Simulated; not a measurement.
## One crystal, many levels of theory: WS2/WS2 (multilayer of trigonal-prismatic sheets)

What gap does each level of theory give for WS2/WS2 (multilayer of trigonal-prismatic sheets), and in what time?

Program: an electronic-structure code. Level of theory: density functionals, hybrids and G0W0, plane waves, PAW. Results are calculated unless marked as measured.

Most raw output is cut from this account.

## (1) The starting structure

The cell holds 6 atoms: 2 W and 4 S. Its edges and angles: a = 3.157 Å, b = 3.157 Å, c = 41.700 Å, α = 90.0°, β = 90.0°, γ = 120.0°. Regions: layer 1 (WS2), 3 atoms (1 W and 2 S); layer 2 (WS2), 3 atoms (1 W and 2 S). Vacuum lies along c.

As a file:

```cif
data_structure
_symmetry_space_group_name_H-M 'P 1'
_symmetry_Int_Tables_number 1
_cell_length_a 3.1569
_cell_length_b 3.1569
_cell_length_c 41.7000
_cell_angle_alpha 90.000
_cell_angle_beta 90.000
_cell_angle_gamma 120.000
_cell_volume 359.90
loop_
_atom_site_label
_atom_site_type_symbol
_atom_site_fract_x
_atom_site_fract_y
_atom_site_fract_z
_atom_site_occupancy
W1 W 0.33333 0.66667 0.42706 1
S2 S 0.66667 0.33333 0.46482 1
S3 S 0.66667 0.33333 0.38926 1
W4 W 0.66667 0.33333 0.57294 1
S5 S 0.33333 0.66667 0.61074 1
S6 S 0.33333 0.66667 0.53518 1
```

The structure was relaxed with PBE-D3(BJ). At the settings of the band run the largest force is still 0.12 eV/Å. The runs that relaxed it are not among those shown. Spin-orbit coupling is left out unless a step names it. The default PAW set here is soft_2. Its files were made with PBE. The Coulomb interaction is cut off across the vacuum.

## (2) PBE on the 9×9×1 mesh

Levels along a band path and on the mesh show where this functional puts the band edges.

This step: DFT, PBE, plane waves, PAW.

input.yaml reads:

```yaml
crystal:
  lattice:
    - [3.1568945706, 0.0, 0.0]
    - [-1.5784472853, 2.7339508952, 0.0]
    - [0.0, 0.0, 41.7]
  atoms:
    - { symbol: W, position: [0.3333333333, 0.6666666667, 0.4270641574] }
    - { symbol: S, position: [0.6666666667, 0.3333333333, 0.4648241863] }
    - { symbol: S, position: [0.6666666667, 0.3333333333, 0.3892596599] }
    - { symbol: W, position: [0.6666666667, 0.3333333333, 0.5729358426] }
    - { symbol: S, position: [0.3333333333, 0.6666666667, 0.6107403401] }
    - { symbol: S, position: [0.3333333333, 0.6666666667, 0.5351758137] }
  periodic: [true, true, false]
kpoints:
  mp_grid: { grid: [9, 9, 1] }
  band_path:
    path:
      - [0, 0, 0]
      - [0.5, 0, 0]
      - [0.3333333333333, 0.3333333333333, 0]
      - [0, 0, 0]
    npoints: 10
hamiltonian:
  xc: pbe
scf:
  occupations: { method: fermi_dirac, width: 0.02 }
  n_extra_bands: 6
output:
  eigenvalues: true
  forces: true
  stress: true
  write_density: true
  write_potential: true
  elf: true
  volumetric_format: npy
```

Run with:

```bash
$ dft run input.yaml --threads 3 --pin off --max-ram 92160MiB --backend cuda --events-out ev --progress --plain --runs-dir out --devices 1 --max-vram 13GiB
```

The job ended after 9.2 s (1 × NVIDIA H100 80GB HBM3 (shared by 6 runs) with 3 threads of AMD EPYC 7R13 (Zen 3), shared host; peak memory 1 GiB; 7.3 s of CPU time).

This step gave:

```
filled bands                    : 26
gap                             : 1.353 eV
valence top at                  : Γ
conduction bottom at            : k = (0.167, 0.167, 0.000)
least direct gap                : 1.879 eV
cell height                     : 41.7 Å
thickness between outer atoms   : 9.236 Å
ionisation potential (top face) : 5.267 eV
electron affinity (top face)    : 3.914 eV
```

Over mesh and path the gap is 1.353 eV, from k = Γ to k = (0.167, 0.167, 0.000). The least direct gap found is 1.879 eV, at k = (0.333, 0.333, 0.000). On the 9×9×1 mesh alone the same run gives 1.450 eV, so that mesh misses an edge of PBE: 1.450 − 1.353 = +0.097 eV.

## (3) PBE+SOC on the 9×9×1 mesh

This run has two-component orbitals with spin-orbit coupling.

This step: DFT, PBE with spin-orbit coupling, plane waves, PAW.

input.yaml, the sections that differ from step 2:

```yaml
kpoints:
  mp_grid: { grid: [9, 9, 1] }
  band_path:
    path:
      - [0.0, 0.0, 0.0]
      - [0.5, 0.0, 0.0]
      - [0.3333333333, 0.3333333333, 0.0]
      - [0.1666666667, 0.1666666667, 0.0]
    npoints: 1
scf:
  occupations: { method: fixed }
  n_extra_bands: 12
magnetization:
  noncollinear: true
  spin_orbit: true
output:
  eigenvalues: true
  forces: true
  stress: true
# crystal, hamiltonian: as in step 2
```

The job ended after 16 s (1 × NVIDIA H100 80GB HBM3 (shared by 6 runs) with 3 threads; peak memory 1.1 GiB; 15 s of CPU time).

Numbers from this step:

```
gap                             : 1.290 eV
valence top at                  : Γ
conduction bottom at            : k = (0.167, 0.167, 0.000)
least direct gap                : 1.669 eV
cell height                     : 41.7 Å
thickness between outer atoms   : 9.236 Å
ionisation potential (top face) : 5.247 eV
electron affinity (top face)    : 3.957 eV
```

Over mesh and listed points the gap is 1.290 eV, from k = Γ to k = (0.167, 0.167, 0.000). The least direct gap found is 1.669 eV, at k = (0.333, 0.333, 0.000). On the 9×9×1 mesh alone the same run gives 1.385 eV, so that mesh misses an edge of PBE+SOC: 1.385 − 1.290 = +0.095 eV. PBE+SOC against PBE: 1.290 − 1.353 = −0.063 eV, with the same mesh, set of files (read in its fully relativistic form for the spin-orbit run) and cutoff, and both edges at the same k points. The spin-orbit run sees mesh and listed points alone, so its gap is an upper bound: the coupling can move an edge off these points, and the change over the zone, its sign included where it is small, is not known.

## (4) HSE06 on the 9×9×1 mesh

HSE06 mixes in a quarter of exact exchange at short range.

This step: DFT, HSE06, plane waves, PAW.

input.yaml, as its differences from that of step 3:

```diff
@@ -23,12 +23,7 @@
 hamiltonian:
-  xc: pbe
+  xc: hse06
 scf:
   occupations: { method: fixed }
-  n_extra_bands: 12
-magnetization:
-  noncollinear: true
-  spin_orbit: true
+  n_extra_bands: 6
 output:
   eigenvalues: true
-  forces: true
-  stress: true
```

The job ended after 48 s (1 × NVIDIA H100 80GB HBM3 (shared by 6 runs) with 3 threads; peak memory 1.9 GiB; 54 s of CPU time).

Numbers from this step:

```yaml
gap: 1.921 eV
valence_top_at: Γ
conduction_bottom_at: k = (0.167, 0.167, 0.000)
least_direct_gap: 2.369 eV
ionisation_potential_top_face: 5.670 eV
electron_affinity_top_face: 3.748 eV
exact_exchange_fraction: 0.25
```

Over mesh and listed points the gap is 1.921 eV, from k = Γ to k = (0.167, 0.167, 0.000). The least direct gap found is 2.369 eV, at k = (0.333, 0.333, 0.000). On the 9×9×1 mesh alone the same run gives 2.000 eV, so that mesh misses an edge of HSE06: 2.000 − 1.921 = +0.079 eV. HSE06 against PBE: 1.921 − 1.353 = +0.568 eV, with the same mesh, files and cutoff, and both edges at the same k points.

## (5) G0W0@PBE, 9×9×1 mesh, 478 empty bands, screening to 70 eV

G0W0 replaces the xc potential by a self-energy built once from the orbitals of the start. Levels are corrected in the window of bands that the input names, at points of the mesh.

This step: G0W0 on PBE, plane waves, PAW.

input.yaml, as its differences from that of step 4:

```diff
@@ -15,15 +15,12 @@
   mp_grid: { grid: [9, 9, 1] }
-  band_path:
-    path:
-      - [0.0, 0.0, 0.0]
-      - [0.5, 0.0, 0.0]
-      - [0.3333333333, 0.3333333333, 0.0]
-      - [0.1666666667, 0.1666666667, 0.0]
-    npoints: 1
 hamiltonian:
-  xc: hse06
+  xc: pbe
 scf:
   occupations: { method: fixed }
-  n_extra_bands: 6
-output:
-  eigenvalues: true
+  convergence: { dr2_threshold: 1.0e-10 }
+gw:
+  n_empty_bands: 478
+  ecut_chi: 70.0
+  qp_bands: [v2, c2]
+  qp_kpoints: band_edges
+  screening: { model: contour_deformation }
```

Run time: 60 s. Hardware: 1 × NVIDIA H100 80GB HBM3 (shared by 6 runs) with 3 threads; peak memory 2.4 GiB.

Numbers from this step:

| Quantity | Value |
| --- | --- |
| bands summed | 504 |
| plane waves in the screening matrix | 477 |
| G0W0 gap over the corrected points | 2.041 eV |
| k of the valence top | 0, 0, 0 |
| k of the conduction bottom | 0.1111, 0.2222, 0 |
| starting gap on the mesh | 1.450 eV |
| Z at the valence top | 0.7503 |
| Z at the conduction bottom | 0.7556 |
| least direct G0W0 gap over the corrected points | 2.543 eV |

Over 9 of 12 irreducible mesh points the G0W0 gap is 2.041 eV, from k = Γ to k = (0.111, 0.222, 0.000). The PBE gap of this run on the mesh is 1.450 eV. The two states that bound the G0W0 gap lie that far apart at the start, so the correction of the gap is 2.041 − 1.450 = +0.591 eV.

## (6) Gap and time by level

Each gap is the least one over the points named; times are wall times on shared hosts, not benchmarks. A G0W0 time includes the run's own self-consistent start. Runs with listed points see these and the mesh alone, so an edge that moves elsewhere is missed. Rows marked * are further runs, not shown as steps, whose inputs differ from the G0W0 step on the same start in the columns given; solver thresholds can differ too.

| level | mesh | files, cutoff | bands summed, screening | points | gap (eV) | valence top | conduction bottom | least direct gap (eV) | time |
| --- | --- | --- | --- | --- | --- | --- | --- | --- | --- |
| PBE | 9×9×1 | soft_2 PAW, 420 eV | - | mesh and path | 1.353 | Γ | (0.167, 0.167, 0.000) | 1.879 | 9.2 s |
| PBE+SOC | 9×9×1 | soft_2 PAW, 420 eV | - | mesh and listed points | 1.290 | Γ | (0.167, 0.167, 0.000) | 1.669 | 16 s |
| HSE06 | 9×9×1 | soft_2 PAW, 420 eV | - | mesh and listed points | 1.921 | Γ | (0.167, 0.167, 0.000) | 2.369 | 48 s |
| G0W0@PBE* | 9×9×1 | soft_2 PAW, 420 eV | 217, 38 eV | 9 of 12 irreducible mesh points | 2.001 | Γ | (0.111, 0.222, 0.000) | 2.569 | 53 s |
| G0W0@PBE | 9×9×1 | soft_2 PAW, 420 eV | 504, 70 eV | 9 of 12 irreducible mesh points | 2.041 | Γ | (0.111, 0.222, 0.000) | 2.543 | 60 s |

## (7) Summary of results

| Quantity | Value |
| --- | --- |
| PBE, over mesh and path | 1.353 eV |
| PBE+SOC, over mesh and listed points | 1.290 eV |
| HSE06, over mesh and listed points | 1.921 eV |
| G0W0@PBE (504 bands, 9×9×1), over 9 of 12 irreducible mesh points | 2.041 eV |
| known limits | finite bands, screening cutoff and k mesh; no spin-orbit coupling in G0W0; screening cutoff under 40 eV in some runs |

In words: The rows run from 1.290 eV (PBE+SOC) to 2.041 eV (G0W0@PBE (504 bands, 9×9×1)). They differ in bands and screening cutoff of G0W0 and the points over which the gap was sought as well as in level, so only pairs that share these are like for like. PBE+SOC against PBE: 1.290 − 1.353 = −0.063 eV, with the same mesh, set of files (read in its fully relativistic form for the spin-orbit run) and cutoff, and both edges at the same k points. The spin-orbit run sees mesh and listed points alone, so its gap is an upper bound: the coupling can move an edge off these points, and the change over the zone, its sign included where it is small, is not known. HSE06 against PBE: 1.921 − 1.353 = +0.568 eV, with the same mesh, files and cutoff, and both edges at the same k points. G0W0@PBE (504 bands, 9×9×1) moves the gap of its own start on the mesh by 2.041 − 1.450 = +0.591 eV, between the same two levels. Over mesh and path, PBE puts the conduction bottom at k = (0.167, 0.167, 0.000), where no G0W0 correction was computed. The G0W0 gap over the whole zone is therefore not known from this run; at its settings it can only be equal to or under the 2.041 eV found, and no correction is carried over from another point. For the start itself the gap is 1.353 eV over mesh and path and 1.450 eV on the mesh of the G0W0 run. What spin-orbit coupling does to the G0W0 levels was not computed, so no sum with the G0W0 gap is formed. For G0W0@PBE: from 217 bands and 38 eV to 504 bands and 70 eV the gap moves by 2.041 − 2.001 = +0.040 eV; bands and screening cutoff rise together, so their parts are not told apart. Two runs can't test a law of convergence, so the limit is not known. The G0W0 runs are scalar-relativistic. No pair of G0W0 runs that differ in the mesh alone is shown (9×9×1 is a supercell whose nearest images lie 28 Å apart), so the error from the mesh is not known here. G0W0 is shown with one set of atomic data (soft_2 PAW), so the error from the files is not known here. A screening cutoff under 40 eV is crude: G0W0@PBE with 217 bands at 38 eV.

[Paths, hosts, dates, memory and timing lines, banners, echoed tables and standing remarks are left out of the program output.]

[Logs are printed without paths, hosts, clocks, repeated set-up lines and the standing remarks that a program may print on its own settings, such as how far it seeks lower states.]

[Runs of the session that timed out or met a known fault of the program may be left out.]

[Cells called generated may have been cut or substituted from an entry of the Crystallography Open Database or the Materials Project.]

[Hosts, paths, dates, database ids (printed as entryN), source tags and the programs' standing remarks are cut or masked in the printed files.]
